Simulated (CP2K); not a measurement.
# Core excitations of 2-methylthiopyridine, part 2 of 2

Wanted: line positions and strengths at the S L₂,₃ edge of 2-methylthiopyridine.

CP2K 2026.2; core excitations of 2-methylthiopyridine by linear-response TDDFT with core-valence separation.

So far. Step 2 (Geometry): The optimisation converged. Bond lengths (Å): C1–S2 1.805, S2–C3 1.764, C3–C4 1.412, C3–N8 1.342, C4–C5 1.387, C5–C6 1.402, C6–C7 1.392, C7–N8 1.349, C–H 1.088 to 1.096. Step 4 (GW2X correction, S L₂,₃ edge): The lowest line over the strength cut lies at 166.90 eV, against 163.89 eV (PBEh(45%), aug-cc-pVDZ).

**5. Another functional, S L₂,₃ edge**

Level of this step: core excitations by linear-response TDDFT with core-valence separation, all-electron GAPW, BHandHLYP, spin-orbit coupling (CP2K).

Changed: functional from PBEh(45%) to BHandHLYP.

Contents of run.inp:

```
&GLOBAL
  PROJECT mol
  RUN_TYPE ENERGY
  PRINT_LEVEL LOW
  PREFERRED_DIAG_LIBRARY SCALAPACK
&END GLOBAL
&FORCE_EVAL
  &DFT
    BASIS_SET_FILE_NAME EMSL_BASIS_SETS
    POTENTIAL_FILE_NAME POTENTIAL
    AUTO_BASIS RI_XAS MEDIUM
    CHARGE 0
    &MGRID
      CUTOFF 300
      REL_CUTOFF 50
      NGRIDS 5
    &END MGRID
    &QS
      METHOD GAPW
    &END QS
    &POISSON
      PERIODIC NONE
      PSOLVER WAVELET
    &END POISSON
    &SCF
      SCF_GUESS ATOMIC
      EPS_SCF 1.0E-07
      MAX_SCF 60
    &END SCF
    &RELATIVISTIC
      METHOD ZORA
      ZORA_TYPE MP
      TRANSFORMATION ATOM
    &END RELATIVISTIC
    &XC
      &XC_FUNCTIONAL
        &HYB_GGA_XC_BHANDHLYP
        &END HYB_GGA_XC_BHANDHLYP
      &END XC_FUNCTIONAL
      &HF
        FRACTION 0.5
        &MEMORY
          MAX_MEMORY 4800
        &END MEMORY
      &END HF
    &END XC
    &XAS_TDP
      &DONOR_STATES
        DEFINE_EXCITED BY_INDEX
        ATOM_LIST 2
        STATE_TYPES 2p
        N_SEARCH 12
        LOCALIZE
      &END DONOR_STATES
      TAMM_DANCOFF T
      N_EXCITED 16
      EXCITATIONS RCS_SINGLET
      EXCITATIONS RCS_TRIPLET
      SOC
      GRID S 150 200
      &KERNEL
        RI_REGION 3
        &XC_FUNCTIONAL
          &HYB_GGA_XC_BHANDHLYP
          &END HYB_GGA_XC_BHANDHLYP
        &END XC_FUNCTIONAL
        &EXACT_EXCHANGE
          FRACTION 0.5
        &END EXACT_EXCHANGE
      &END KERNEL
    &END XAS_TDP
    &LOCALIZE
    &END LOCALIZE
  &END DFT
  &SUBSYS
    &CELL
      ABC 16 16 16
      PERIODIC NONE
    &END CELL
    &TOPOLOGY
      &CENTER_COORDINATES
      &END CENTER_COORDINATES
    &END TOPOLOGY
    &COORD
      C    -2.864049    0.494683   -0.092639
      S    -1.851543   -0.609466   -1.100150
      C    -0.255347   -0.320221   -0.407661
      C     0.836432   -1.024101   -0.960822
      C     2.099445   -0.804265   -0.430488
      C     2.248220    0.106556    0.624959
      C     1.108008    0.749776    1.098817
      N    -0.132022    0.549581    0.607158
      H    -3.891362    0.376644   -0.456219
      H    -2.802306    0.216050    0.965087
      H    -2.537889    1.534001   -0.210486
      H     0.682370   -1.719667   -1.785553
      H     2.963227   -1.332471   -0.835003
      H     3.221797    0.313118    1.065447
      H     1.175019    1.469782    1.917552
    &END COORD
    &KIND C
      BASIS_SET aug-cc-pVDZ
      POTENTIAL ALL
    &END KIND
    &KIND S
      BASIS_SET aug-cc-pVDZ
      POTENTIAL ALL
    &END KIND
    &KIND N
      BASIS_SET aug-cc-pVDZ
      POTENTIAL ALL
    &END KIND
    &KIND H
      BASIS_SET aug-cc-pVDZ
      POTENTIAL ALL
    &END KIND
  &END SUBSYS
&END FORCE_EVAL
```

Run with:

```bash
OMP_NUM_THREADS=2 cp2k.psmp -i run.inp -o run.out
```

Numbers of over 12 decimals in the logs are rounded to 6 here.

The program printed:

```text
 [... SCF ...]
 Total energy:                                              -687.342597
 [...]
  # Start of calculations for donor state of type 2p for atom   2 of kind S
    The following localized MO(s) have been associated with the donor state(s)
    based on the overlap with the components of a minimal STO basis:
                                             Spin   MO index     overlap(sum)
                                                1         10          1.58232
[...]
1        12      1.000
    Calculations done:
    First singlet XAS excitation energy (eV):                165.423407
    First triplet XAS excitation energy (eV):                165.148966
    First SOC XAS excitation energy (eV):                    164.819541
  !===========================================================================!
  !     End of TDDFPT driven X-rays absorption spectroscopy calculations      !
  !===========================================================================!
 ENERGY| Total FORCE_EVAL ( QS ) energy [hartree]           -687.342597
```

It took 2.8 min on 2 threads of Arm Neoverse V2, shared host; peak memory 4 GiB; 4.9 min of CPU time.

The lowest line over the strength cut lies at 165.05 eV, against 163.89 eV (PBEh(45%), aug-cc-pVDZ).

**6. Another basis, S L₂,₃ edge**

Changed: basis from aug-cc-pVDZ to aug-pc-1.

Contents of run.inp:

```
&GLOBAL
  PROJECT mol
  RUN_TYPE ENERGY
  PRINT_LEVEL LOW
  PREFERRED_DIAG_LIBRARY SCALAPACK
&END GLOBAL
&FORCE_EVAL
  &DFT
    BASIS_SET_FILE_NAME EMSL_BASIS_SETS
    POTENTIAL_FILE_NAME POTENTIAL
    AUTO_BASIS RI_XAS MEDIUM
    CHARGE 0
    &MGRID
      CUTOFF 300
      REL_CUTOFF 50
      NGRIDS 5
    &END MGRID
    &QS
      METHOD GAPW
    &END QS
    &POISSON
      PERIODIC NONE
      PSOLVER WAVELET
    &END POISSON
    &SCF
      SCF_GUESS ATOMIC
      EPS_SCF 1.0E-07
      MAX_SCF 60
    &END SCF
    &RELATIVISTIC
      METHOD ZORA
      ZORA_TYPE MP
      TRANSFORMATION ATOM
    &END RELATIVISTIC
    &XC
      &XC_FUNCTIONAL
        &HYB_GGA_XC_PBEH
          _BETA 0.45
        &END HYB_GGA_XC_PBEH
      &END XC_FUNCTIONAL
      &HF
        FRACTION 0.45
        &MEMORY
          MAX_MEMORY 4800
        &END MEMORY
      &END HF
    &END XC
    &XAS_TDP
      &DONOR_STATES
        DEFINE_EXCITED BY_INDEX
        ATOM_LIST 2
        STATE_TYPES 2p
        N_SEARCH 12
        LOCALIZE
      &END DONOR_STATES
      TAMM_DANCOFF T
      N_EXCITED 16
      EXCITATIONS RCS_SINGLET
      EXCITATIONS RCS_TRIPLET
      SOC
      GRID S 150 200
      &KERNEL
        RI_REGION 3
        &XC_FUNCTIONAL
          &HYB_GGA_XC_PBEH
            _BETA 0.45
          &END HYB_GGA_XC_PBEH
        &END XC_FUNCTIONAL
        &EXACT_EXCHANGE
          FRACTION 0.45
        &END EXACT_EXCHANGE
      &END KERNEL
    &END XAS_TDP
    &LOCALIZE
    &END LOCALIZE
  &END DFT
  &SUBSYS
    &CELL
      ABC 16 16 16
      PERIODIC NONE
    &END CELL
    &TOPOLOGY
      &CENTER_COORDINATES
      &END CENTER_COORDINATES
    &END TOPOLOGY
    &COORD
      C    -2.864049    0.494683   -0.092639
      S    -1.851543   -0.609466   -1.100150
      C    -0.255347   -0.320221   -0.407661
      C     0.836432   -1.024101   -0.960822
      C     2.099445   -0.804265   -0.430488
      C     2.248220    0.106556    0.624959
      C     1.108008    0.749776    1.098817
      N    -0.132022    0.549581    0.607158
      H    -3.891362    0.376644   -0.456219
      H    -2.802306    0.216050    0.965087
      H    -2.537889    1.534001   -0.210486
      H     0.682370   -1.719667   -1.785553
      H     2.963227   -1.332471   -0.835003
      H     3.221797    0.313118    1.065447
      H     1.175019    1.469782    1.917552
    &END COORD
    &KIND C
      BASIS_SET aug-pc-1
      POTENTIAL ALL
    &END KIND
    &KIND S
      BASIS_SET aug-pc-1
      POTENTIAL ALL
    &END KIND
    &KIND N
      BASIS_SET aug-pc-1
      POTENTIAL ALL
    &END KIND
    &KIND H
      BASIS_SET aug-pc-1
      POTENTIAL ALL
    &END KIND
  &END SUBSYS
&END FORCE_EVAL
```

The program printed:

```text
 [... SCF ...]
 Total energy:                                              -687.036158
 [...]
  # Start of calculations for donor state of type 2p for atom   2 of kind S
    The following localized MO(s) have been associated with the donor state(s)
    based on the overlap with the components of a minimal STO basis:
                                             Spin   MO index     overlap(sum)
                                                1         10          1.57969
[...]
1        12      1.001
    Calculations done:
    First singlet XAS excitation energy (eV):                163.630674
    First triplet XAS excitation energy (eV):                163.438073
    First SOC XAS excitation energy (eV):                    163.072147
  !===========================================================================!
  !     End of TDDFPT driven X-rays absorption spectroscopy calculations      !
  !===========================================================================!
 ENERGY| Total FORCE_EVAL ( QS ) energy [hartree]           -687.036158
```

Wall time 2.7 min (2 threads); peak memory 4 GiB.

The lowest line over the strength cut lies at 163.25 eV, against 163.89 eV (PBEh(45%), aug-cc-pVDZ).

```tsv
atom	energy (eV)	states	strength, one atom
S2 (bonded to 2 C)	163.25	1	0.0022
	163.51	1	0.0017
	164.10	1	0.0006
	164.19	2	0.0006
```

**7. The S L₂,₃ edge level by level**

```tsv
level	exact exchange (%)	S2 (eV)
PBEh(45%)	45	164.0
BHandHLYP	50	165.2
PBEh(45%) + GW2X	45	167.0
```

First maxima of the broadened partial spectra.

**8. What came out**

```json
{
  "S L₂,₃ edge, leading lines, PBEh(45%) + GW2X": "S2 168.22 eV"
}
```

What this shows: Lines are vertical, at one geometry, with no vibrational structure. GW2X ionisation energies and lines can be off by 1 to 2 eV either way, and a good line position may hide errors that cancel. Rydberg lines, and the discretised continuum above threshold, depend on the basis and the box.

[Banner, clock and machine lines of the logs are left out without a mark of their own.]

[Logs are printed without paths, hosts, clocks, repeated set-up lines and the standing remarks that a program may print on its own settings, such as how far it seeks lower states.]

[Hosts, paths, dates, database ids (printed as entryN), source tags and the programs' standing remarks are cut or masked in the printed files.]
